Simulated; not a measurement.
# Dielectric response of SrCl2 (110) films, part 3 of 5

Aim: the electronic and static ε of fluorite SrCl2 (110) from films of several thicknesses in a field.

Plane-wave DFT, PBE, built-in PAW (the session's first sound run).

So far. Step 8 (Response with the atoms relaxed, 12 atoms, units 4): The induced dipole is that of a conductor 9.23 Å thick. Step 9 (Relaxing the slab, 18 atoms, units 6): The gap is 4.59 eV, with the valence edge 6.20 eV and the conduction edge 1.61 eV under the upper vacuum level.

### 10. Atoms held, 18 atoms, units 6, field 0.1 V/Å

The input, input.yaml:

```yaml
crystal:
  lattice:
    - [4.93560533, 0.0, 0.0]
    - [0.0, 6.98, 0.0]
    - [0.0, 0.0, 30.3390133317]
  atoms:
    - { symbol: Sr, position: [0.5, 0.5, 0.3019107979] }
    - { symbol: Cl, position: [0.0, 0.7432345377, 0.2904552171] }
    - { symbol: Cl, position: [0.0, 0.2567654623, 0.2904552171] }
    - { symbol: Sr, position: [0.0, 0.0, 0.3702457303] }
    - { symbol: Cl, position: [0.5, 0.2480714714, 0.3772777428] }
    - { symbol: Cl, position: [0.5, 0.7519285286, 0.3772777428] }
    - { symbol: Sr, position: [0.5, 0.5, 0.4613385288] }
    - { symbol: Cl, position: [0.0, 0.7512473024, 0.4576909704] }
    - { symbol: Cl, position: [0.0, 0.2487526976, 0.4576909704] }
    - { symbol: Sr, position: [0.0, 0.0, 0.5386614719] }
    - { symbol: Cl, position: [0.5, 0.2512473116, 0.54230903] }
    - { symbol: Cl, position: [0.5, 0.7487526884, 0.54230903] }
    - { symbol: Sr, position: [0.5, 0.5, 0.6297542623] }
    - { symbol: Cl, position: [0.0, 0.7480714658, 0.62272226] }
    - { symbol: Cl, position: [0.0, 0.2519285342, 0.62272226] }
    - { symbol: Sr, position: [0.0, 0.0, 0.6980892002] }
    - { symbol: Cl, position: [0.5, 0.2432345321, 0.7095447841] }
    - { symbol: Cl, position: [0.5, 0.7567654679, 0.7095447841] }
kpoints:
  mp_grid: { grid: [6, 4, 1] }
hamiltonian:
  xc: pbe
scf:
  occupations: { method: fixed }
  convergence: { dr2_threshold: 1.0e-10 }
efield:
  axis: 3
  dipole_correction: true
  ramp_position: 0.97
  ramp_width: 0.06
  amplitude: 0.1
output:
  write_potential: true
  write_density: true
  volumetric_format: npy
```

Launch:

```console
$ dft run input.yaml --threads 4 --pin off --max-ram 12288MiB --backend cpu --events-out ev --progress --plain --runs-dir out
```

Numbers of over 12 decimals in the logs are rounded to 6 here.

The log of the run:

```text
[...]
Crystal: 18 atoms, lattice volume = 1045.195 Å³
Basis set: ecut = 420 eV, 20455 PW (Γ)
Bands: 90, of which v1, the nominal top of the filled ones, is band 72 counted from 1 (71 counted from 0)
Symmetry: 4 space group operations
k-points: 12 of 24
[...]
k-point 0: bands = [... 68 lower, -2.0234, -1.8771, -1.6929, -1.2587, 2.9193, 3.4247, 3.6749, 3.9665, ... 14 higher]
  k-point 1: bands = [... 68 lower, -2.2299, -2.0660, -2.0387, -1.6056, 3.1472, 3.6872, 3.8476, 4.1192, ... 14 higher]
  k-point 2: bands = [... 68 lower, -2.2152, -2.2059, -2.1704, -2.0348, 3.4458, 4.0087, 4.0703, 4.1417, ... 14 higher]
  k-point 11: bands = [... 68 lower, -2.2328, -2.1350, -1.9910, -1.9838, 3.9703, 4.2486, 4.2746, 4.4743, ... 14 higher]
[key lines of the parts left out:]
SCF converged after 11 iterations
Free energy (F): -34263.291219 eV
Fermi energy:    -1.258688 eV
Dipole field:    D = 0.033413 V/Å  (p = 0.192997 e·Å, saw-weighted, corrected)
```

The job ended after 51 s (4 threads of Arm Neoverse V1, shared host; peak memory 2.5 GiB).

The dipole is 0.193 e·Å, and the gap on the mesh 4.178 eV.

### 11. Single point, 18 atoms, units 6, field -0.1 V/Å

input.yaml: that of step 10 with these lines changed.

```diff
@@ -36,3 +36,3 @@
   ramp_width: 0.06
-  amplitude: 0.1
+  amplitude: -0.1
 output:
```

The log of the run:

```text
[...]
Crystal: 18 atoms, lattice volume = 1045.195 Å³
Basis set: ecut = 420 eV, 20455 PW (Γ)
Bands: 90, of which v1, the nominal top of the filled ones, is band 72 counted from 1 (71 counted from 0)
Symmetry: 4 space group operations
k-points: 12 of 24
[...]
k-point 0: bands = [... 68 lower, -2.0234, -1.8771, -1.6929, -1.2587, 2.9193, 3.4247, 3.6749, 3.9665, ... 14 higher]
  k-point 1: bands = [... 68 lower, -2.2299, -2.0660, -2.0387, -1.6056, 3.1472, 3.6872, 3.8476, 4.1192, ... 14 higher]
  k-point 2: bands = [... 68 lower, -2.2152, -2.2059, -2.1704, -2.0348, 3.4458, 4.0087, 4.0703, 4.1417, ... 14 higher]
  k-point 11: bands = [... 68 lower, -2.2328, -2.1350, -1.9910, -1.9838, 3.9703, 4.2486, 4.2746, 4.4743, ... 14 higher]
[key lines of the parts left out:]
SCF converged after 11 iterations
Free energy (F): -34263.291219 eV
Fermi energy:    -1.258689 eV
Dipole field:    D = -0.033413 V/Å  (p = -0.192998 e·Å, saw-weighted, corrected)
```

Wall time 51 s (4 threads); peak memory 2.5 GiB; 3.3 min of CPU time.

The dipole is -0.193 e·Å, and the gap on the mesh 4.178 eV.

### 12. Response with the atoms held, 18 atoms, units 6

This step: plane-wave DFT, PBE, built-in PAW; response to a field along the normal, atoms held.

Local field over the applied field, running mean. From the potentials at -0.1 and 0.1 V/Å; running mean over 2.468 Å, taken twice. Local field over applied field against z:

| z (Å) | local field over applied field |
| --- | --- |
| 4 | 0.999 |
| 5 | 0.990 |
| 6 | 0.938 |
| 7 | 0.783 |
| 8 | 0.555 |
| 9 | 0.387 |
| 10 | 0.335 |
| 11 | 0.340 |
| 12 | 0.349 |
| 13 | 0.349 |
| 14 | 0.345 |
| 15 | 0.344 |
| 16 | 0.344 |
| 17 | 0.348 |
| 18 | 0.350 |
| 19 | 0.344 |
| 20 | 0.334 |
| 21 | 0.357 |
| 22 | 0.486 |
| 23 | 0.708 |
| 24 | 0.899 |
| 25 | 0.981 |
| 26 | 0.998 |

The induced dipole is that of a conductor 10.14 Å thick.

### 13. Relaxing the slab, 27 atoms, units 9

This step: plane-wave DFT, PBE, built-in PAW.

System of this step: SrCl2 (110), 9 units. The cell holds 27 atoms: 9 Sr and 18 Cl. Its edges and angles: a = 4.936 Å, b = 6.980 Å, c = 37.742 Å, α = 90.0°, β = 90.0°, γ = 90.0°. It derives from SrCl2 (fluorite SrCl2). Vacuum lies along c.

The next thickness, treated alike, so that differences show the interior and the faces cancel.

The input, input.yaml:

```yaml
crystal:
  lattice:
    - [4.93560533, 0.0, 0.0]
    - [0.0, 6.98, 0.0]
    - [0.0, 0.0, 37.7424213307]
  atoms:
    - { symbol: Sr, position: [0.5, 0.5, 0.2384584688] }
    - { symbol: Cl, position: [0.0, 0.75, 0.2384584688] }
    - { symbol: Cl, position: [0.0, 0.25, 0.2384584688] }
    - { symbol: Sr, position: [0.0, 0.0, 0.3038438516] }
    - { symbol: Cl, position: [0.5, 0.25, 0.3038438516] }
    - { symbol: Cl, position: [0.5, 0.75, 0.3038438516] }
    - { symbol: Sr, position: [0.5, 0.5, 0.3692292344] }
    - { symbol: Cl, position: [0.0, 0.75, 0.3692292344] }
    - { symbol: Cl, position: [0.0, 0.25, 0.3692292344] }
    - { symbol: Sr, position: [0.0, 0.0, 0.4346146172] }
    - { symbol: Cl, position: [0.5, 0.25, 0.4346146172] }
    - { symbol: Cl, position: [0.5, 0.75, 0.4346146172] }
    - { symbol: Sr, position: [0.5, 0.5, 0.5] }
    - { symbol: Cl, position: [0.0, 0.75, 0.5] }
    - { symbol: Cl, position: [0.0, 0.25, 0.5] }
    - { symbol: Sr, position: [0.0, 0.0, 0.5653853828] }
    - { symbol: Cl, position: [0.5, 0.25, 0.5653853828] }
    - { symbol: Cl, position: [0.5, 0.75, 0.5653853828] }
    - { symbol: Sr, position: [0.5, 0.5, 0.6307707656] }
    - { symbol: Cl, position: [0.0, 0.75, 0.6307707656] }
    - { symbol: Cl, position: [0.0, 0.25, 0.6307707656] }
    - { symbol: Sr, position: [0.0, 0.0, 0.6961561484] }
    - { symbol: Cl, position: [0.5, 0.25, 0.6961561484] }
    - { symbol: Cl, position: [0.5, 0.75, 0.6961561484] }
    - { symbol: Sr, position: [0.5, 0.5, 0.7615415312] }
    - { symbol: Cl, position: [0.0, 0.75, 0.7615415312] }
    - { symbol: Cl, position: [0.0, 0.25, 0.7615415312] }
kpoints:
  mp_grid: { grid: [6, 4, 1] }
hamiltonian:
  xc: pbe
scf:
  occupations: { method: fixed }
  convergence: { dr2_threshold: 1.0e-09 }
efield:
  axis: 3
  dipole_correction: true
  ramp_position: 0.97
  ramp_width: 0.06
relax:
  f_tol: 0.003
  max_steps: 100
output:
  eigenvalues: true
  dos: { projected: true, e_range: [-7, 7] }
  write_potential: true
  write_density: true
  volumetric_format: npy
checkpoint:
  write: rel9.run
  compress: false
  write_wavefunctions: false
```

The log of the run:

```text
[...]
Crystal: 27 atoms, lattice volume = 1300.246 Å³
Basis set: ecut = 420 eV, 25405 PW (Γ), exchange–correlation on 72×96×512 points (8 copies of the dense FFT grid, shifted against one another)
Bands: 135, of which v1, the nominal top of the filled ones, is band 108 counted from 1 (107 counted from 0)
Symmetry: 4 space group operations
k-points: 12 of 24
[...]
- { symbol: Sr, position: [0.5, 0.5, 0.631619] }
[...]
- { symbol: Sr, position: [0, 0, 0.703747] }
    - { symbol: Cl, position: [0.5, 0.248034, 0.698521] }
    - { symbol: Cl, position: [0.5, 0.751966, 0.698521] }
    - { symbol: Sr, position: [0.5, 0.5, 0.759141] }
    - { symbol: Cl, position: [0, 0.743334, 0.768132] }
    - { symbol: Cl, position: [0, 0.256666, 0.768132] }
[key lines of the parts left out:]
SCF converged after 6 iterations
Free energy (F): -51395.462524 eV
Fermi energy:    -0.489578 eV
Dipole field:    D = -0.000000 V/Å  (p = -0.000001 e·Å, saw-weighted, corrected)
Work function:   Φ+ = 6.1879 eV   Φ− = 6.1879 eV
```

The job ended after 9.4 min (4 threads; peak memory 4 GiB).

The steps of the relaxation:

| step | energy less that of the first step (eV) | largest force component (eV/Å) |
| --- | --- | --- |
| 1 | 0.0000 | 0.8997 |
| 2 | -0.2913 | 0.3244 |
| 3 | -0.3426 | 0.1237 |
| 4 | -0.3541 | 0.0271 |
| 5 | -0.3552 | 0.0086 |
| 6 | -0.3553 | 0.0016 |

The run keeps the 4 symmetry operations that it works with, so distortions that break them were not tested.

The atoms that moved most (Å):

| atom | dx | dy | dz | length |
| --- | --- | --- | --- | --- |
| Sr4 | 0.000 | 0.000 | -0.287 | 0.287 |
| Sr22 | 0.000 | 0.000 | 0.287 | 0.287 |
| Cl26 | 0.000 | -0.047 | 0.249 | 0.253 |
| Cl27 | 0.000 | 0.047 | 0.249 | 0.253 |
| Cl3 | 0.000 | 0.047 | -0.249 | 0.253 |
| Cl2 | 0.000 | -0.047 | -0.249 | 0.253 |
| Cl8 | 0.000 | 0.012 | -0.105 | 0.106 |
| Cl9 | 0.000 | -0.012 | -0.105 | 0.106 |

Running mean over 2.468 Å of the planar mean; the ramp of the sawtooth is left out. Electron's electrostatic potential energy less the highest filled level against z:

| z (Å) | electron's electrostatic potential energy less the highest filled level (eV) |
| --- | --- |
| 4 | 6.19 |
| 5 | 6.19 |
| 6 | 6.15 |
| 7 | 5.41 |
| 8 | 0.972 |
| 9 | -1.19 |
| 10 | -2.07 |
| 11 | -1.70 |
| 12 | -1.06 |
| 13 | -0.875 |
| 14 | -1.27 |
| 15 | -1.28 |
| 16 | -1.37 |
| 17 | -1.24 |
| 18 | -1.13 |
| 19 | -1.29 |
| 20 | -1.07 |
| 21 | -1.32 |
| 22 | -1.35 |
| 23 | -1.27 |
| 24 | -1.22 |
| 25 | -0.694 |
| 26 | -1.29 |
| 27 | -1.86 |
| 28 | -1.82 |
| 29 | -0.947 |
| 30 | 2.30 |
| 31 | 5.84 |
| 32 | 6.17 |
| 33 | 6.19 |
| 34 | 6.19 |

The relaxation took 6 steps and lowered the energy by 0.36 eV; the largest force on the free atoms ends at 0.0016 eV/Å.

The gap is 4.62 eV, with the valence edge 6.19 eV and the conduction edge 1.57 eV under the upper vacuum level.

### 14. Atoms held, 27 atoms, units 9, field 0.1 V/Å

The input, input.yaml:

```yaml
crystal:
  lattice:
    - [4.93560533, 0.0, 0.0]
    - [0.0, 6.98, 0.0]
    - [0.0, 0.0, 37.7424213307]
  atoms:
    - { symbol: Sr, position: [0.5, 0.5, 0.2408586397] }
    - { symbol: Cl, position: [0.0, 0.7433339391, 0.2318677755] }
    - { symbol: Cl, position: [0.0, 0.2566660609, 0.2318677755] }
    - { symbol: Sr, position: [0.0, 0.0, 0.2962528895] }
    - { symbol: Cl, position: [0.5, 0.248034033, 0.3014787449] }
    - { symbol: Cl, position: [0.5, 0.751965967, 0.3014787449] }
    - { symbol: Sr, position: [0.5, 0.5, 0.3683806108] }
    - { symbol: Cl, position: [0.0, 0.7517454873, 0.3664500338] }
    - { symbol: Cl, position: [0.0, 0.2482545127, 0.3664500338] }
    - { symbol: Sr, position: [0.0, 0.0, 0.4329022798] }
    - { symbol: Cl, position: [0.5, 0.2508475103, 0.4336513126] }
    - { symbol: Cl, position: [0.5, 0.7491524897, 0.4336513126] }
    - { symbol: Sr, position: [0.5, 0.5, 0.4999999993] }
    - { symbol: Cl, position: [0.0, 0.7515754104, 0.5000000002] }
    - { symbol: Cl, position: [0.0, 0.2484245896, 0.5000000002] }
    - { symbol: Sr, position: [0.0, 0.0, 0.5670977158] }
    - { symbol: Cl, position: [0.5, 0.2508475114, 0.5663486857] }
    - { symbol: Cl, position: [0.5, 0.7491524886, 0.5663486857] }
    - { symbol: Sr, position: [0.5, 0.5, 0.6316193884] }
    - { symbol: Cl, position: [0.0, 0.7517454869, 0.6335499657] }
    - { symbol: Cl, position: [0.0, 0.2482545131, 0.6335499657] }
    - { symbol: Sr, position: [0.0, 0.0, 0.703747108] }
    - { symbol: Cl, position: [0.5, 0.2480340372, 0.6985212563] }
    - { symbol: Cl, position: [0.5, 0.7519659628, 0.6985212563] }
    - { symbol: Sr, position: [0.5, 0.5, 0.7591413609] }
    - { symbol: Cl, position: [0.0, 0.7433339367, 0.7681322292] }
    - { symbol: Cl, position: [0.0, 0.2566660633, 0.7681322292] }
kpoints:
  mp_grid: { grid: [6, 4, 1] }
hamiltonian:
  xc: pbe
scf:
  occupations: { method: fixed }
  convergence: { dr2_threshold: 1.0e-10 }
efield:
  axis: 3
  dipole_correction: true
  ramp_position: 0.97
  ramp_width: 0.06
  amplitude: 0.1
output:
  write_potential: true
  write_density: true
  volumetric_format: npy
```

The log of the run:

```text
[...]
Crystal: 27 atoms, lattice volume = 1300.246 Å³
Basis set: ecut = 420 eV, 25405 PW (Γ)
Bands: 135, of which v1, the nominal top of the filled ones, is band 108 counted from 1 (107 counted from 0)
Symmetry: 4 space group operations
k-points: 12 of 24
[...]
k-point 0: bands = [... 104 lower, -0.9125, -0.8367, -0.7329, -0.1424, 3.7647, 4.4529, 4.5159, 4.6711, ... 23 higher]
  k-point 1: bands = [... 104 lower, -1.1305, -1.0969, -0.9499, -0.4900, 3.9892, 4.6883, 4.7661, 4.8991, ... 23 higher]
  k-point 2: bands = [... 104 lower, -1.0986, -1.0970, -1.0530, -0.9197, 4.2842, 4.8956, 4.9812, 5.1236, ... 23 higher]
  k-point 11: bands = [... 104 lower, -1.1331, -1.0331, -0.8709, -0.8690, 4.8109, 5.0829, 5.1297, 5.3191, ... 23 higher]
[key lines of the parts left out:]
SCF converged after 12 iterations
Free energy (F): -51395.477171 eV
Fermi energy:    -0.142432 eV
Dipole field:    D = 0.039917 V/Å  (p = 0.286827 e·Å, saw-weighted, corrected)
```

Wall time 2.1 min (4 threads); peak memory 4.3 GiB; 8 min of CPU time.

The dipole is 0.287 e·Å, and the gap on the mesh 3.907 eV.

### 15. Atoms held, 27 atoms, units 9, field -0.1 V/Å

input.yaml: that of step 14 with these lines changed.

```diff
@@ -45,3 +45,3 @@
   ramp_width: 0.06
-  amplitude: 0.1
+  amplitude: -0.1
 output:
```

The log of the run:

```text
[...]
Crystal: 27 atoms, lattice volume = 1300.246 Å³
Basis set: ecut = 420 eV, 25405 PW (Γ)
Bands: 135, of which v1, the nominal top of the filled ones, is band 108 counted from 1 (107 counted from 0)
Symmetry: 4 space group operations
k-points: 12 of 24
[...]
k-point 0: bands = [... 104 lower, -0.9125, -0.8367, -0.7329, -0.1424, 3.7647, 4.4529, 4.5159, 4.6711, ... 23 higher]
  k-point 1: bands = [... 104 lower, -1.1305, -1.0969, -0.9499, -0.4900, 3.9893, 4.6883, 4.7661, 4.8991, ... 23 higher]
  k-point 2: bands = [... 104 lower, -1.0986, -1.0970, -1.0530, -0.9197, 4.2842, 4.8956, 4.9812, 5.1236, ... 23 higher]
  k-point 11: bands = [... 104 lower, -1.1331, -1.0331, -0.8709, -0.8690, 4.8109, 5.0829, 5.1297, 5.3191, ... 23 higher]
[key lines of the parts left out:]
SCF converged after 12 iterations
Free energy (F): -51395.477171 eV
Fermi energy:    -0.142434 eV
Dipole field:    D = -0.039917 V/Å  (p = -0.286828 e·Å, saw-weighted, corrected)
```

Wall time 2 min (4 threads); peak memory 4.3 GiB.

The dipole is -0.287 e·Å, and the gap on the mesh 3.907 eV.

### 16. Response with the atoms held, 27 atoms, units 9

This step: plane-wave DFT, PBE, built-in PAW; response to a field along the normal, atoms held.

Local field over the applied field, running mean. From the potentials at -0.1 and 0.1 V/Å; running mean over 2.468 Å, taken twice. The local field over applied field by z:

| z (Å) | local field over applied field |
| --- | --- |
| 4 | 0.999 |
| 5 | 0.989 |
| 6 | 0.932 |
| 7 | 0.769 |
| 8 | 0.542 |
| 9 | 0.380 |
| 10 | 0.334 |
| 11 | 0.340 |
| 12 | 0.349 |
| 13 | 0.348 |
| 14 | 0.345 |
| 15 | 0.345 |
| 16 | 0.346 |
| 17 | 0.346 |
| 18 | 0.346 |
| 19 | 0.346 |
| 20 | 0.346 |
| 21 | 0.346 |
| 22 | 0.345 |
| 23 | 0.344 |
| 24 | 0.346 |
| 25 | 0.349 |
| 26 | 0.348 |
| 27 | 0.338 |
| 28 | 0.337 |
| 29 | 0.410 |
| 30 | 0.599 |
| 31 | 0.822 |
| 32 | 0.955 |
| 33 | 0.994 |

The induced dipole is that of a conductor 15.07 Å thick.

### 17. Field on, atoms free, 27 atoms, units 9, field 0.05 V/Å

This step: plane-wave DFT, PBE, built-in PAW.

The same pair of relaxations in the field for this thickness.

input.yaml: that of step 15 with these lines changed.

```diff
@@ -45,3 +45,6 @@
   ramp_width: 0.06
-  amplitude: -0.1
+  amplitude: 0.05
+relax:
+  f_tol: 0.0006
+  max_steps: 70
 output:
```

The log of the run:

```text
[...]
Crystal: 27 atoms, lattice volume = 1300.246 Å³
Basis set: ecut = 420 eV, 25405 PW (Γ), exchange–correlation on 72×96×512 points (8 copies of the dense FFT grid, shifted against one another)
Bands: 135, of which v1, the nominal top of the filled ones, is band 108 counted from 1 (107 counted from 0)
Symmetry: 4 space group operations
k-points: 12 of 24
[...]
- { symbol: Sr, position: [0, 0, 0.567218] }
[...]
- { symbol: Sr, position: [0.5, 0.5, 0.631751] }
[...]
- { symbol: Sr, position: [0, 0, 0.703884] }
    - { symbol: Cl, position: [0.5, 0.248117, 0.698512] }
    - { symbol: Cl, position: [0.5, 0.751883, 0.698512] }
    - { symbol: Sr, position: [0.5, 0.5, 0.759260] }
    - { symbol: Cl, position: [0, 0.743288, 0.768023] }
    - { symbol: Cl, position: [0, 0.256712, 0.768023] }
[key lines of the parts left out:]
SCF converged after 6 iterations
Free energy (F): -51395.467400 eV
Fermi energy:    -0.438620 eV
Dipole field:    D = 0.027125 V/Å  (p = 0.194908 e·Å, saw-weighted, corrected)
```

Elapsed: 5 min, on 4 threads; peak memory 3.7 GiB; 20 min of CPU time.

The steps of the relaxation:

| step | energy less that of the first step (eV) | largest force component (eV/Å) |
| --- | --- | --- |
| 1 | 0.0000 | 0.0443 |
| 2 | -0.0006 | 0.0352 |
| 3 | -0.0013 | 0.0033 |
| 4 | -0.0013 | 0.0021 |
| 5 | -0.0013 | 0.0002 |

The run keeps the 4 symmetry operations that it works with, so distortions that break them were not tested.

Final coordinates:

```cif
data_structure
_symmetry_space_group_name_H-M 'P 1'
_symmetry_Int_Tables_number 1
_cell_length_a 4.9356
_cell_length_b 6.9800
_cell_length_c 37.7424
_cell_angle_alpha 90.000
_cell_angle_beta 90.000
_cell_angle_gamma 90.000
_cell_volume 1300.25
loop_
_atom_site_label
_atom_site_type_symbol
_atom_site_fract_x
_atom_site_fract_y
_atom_site_fract_z
_atom_site_occupancy
Sr1 Sr 0.50000 0.50000 0.24098 1
Cl2 Cl 0.00000 0.74332 0.23177 1
Cl3 Cl 0.00000 0.25668 0.23177 1
Sr4 Sr 0.00000 0.00000 0.29636 1
Cl5 Cl 0.50000 0.24793 0.30144 1
Cl6 Cl 0.50000 0.75207 0.30144 1
Sr7 Sr 0.50000 0.50000 0.36849 1
Cl8 Cl 0.00000 0.75179 0.36637 1
Cl9 Cl 0.00000 0.24821 0.36637 1
Sr10 Sr 0.00000 0.00000 0.43301 1
Cl11 Cl 0.50000 0.25084 0.43360 1
Cl12 Cl 0.50000 0.74916 0.43360 1
Sr13 Sr 0.50000 0.50000 0.50012 1
Cl14 Cl 0.00000 0.75158 0.49994 1
Cl15 Cl 0.00000 0.24842 0.49994 1
Sr16 Sr 0.00000 0.00000 0.56722 1
Cl17 Cl 0.50000 0.25087 0.56631 1
Cl18 Cl 0.50000 0.74913 0.56631 1
Sr19 Sr 0.50000 0.50000 0.63175 1
Cl20 Cl 0.00000 0.75172 0.63350 1
Cl21 Cl 0.00000 0.24828 0.63350 1
Sr22 Sr 0.00000 0.00000 0.70388 1
Cl23 Cl 0.50000 0.24812 0.69851 1
Cl24 Cl 0.50000 0.75188 0.69851 1
Sr25 Sr 0.50000 0.50000 0.75926 1
Cl26 Cl 0.00000 0.74329 0.76802 1
Cl27 Cl 0.00000 0.25671 0.76802 1
```

The relaxation took 5 steps and lowered the energy by 0.0013 eV; the largest force on the free atoms ends at 2.2e-4 eV/Å.

The dipole is 0.195 e·Å, and the gap on the mesh 4.514 eV.

(Continued in part 4 of 5.)

[Logs are printed without paths, hosts, clocks, repeated set-up lines and the standing remarks that a program may print on its own settings, such as how far it seeks lower states.]

[Hosts, paths, dates, database ids (printed as entryN), source tags and the programs' standing remarks are cut or masked in the printed files.]

[Maps of the electrostatic potential energy from the program leave out the sawtooth potential of an applied field or a dipole correction, so their vacuum need not be flat; planar profiles and work functions include it.]
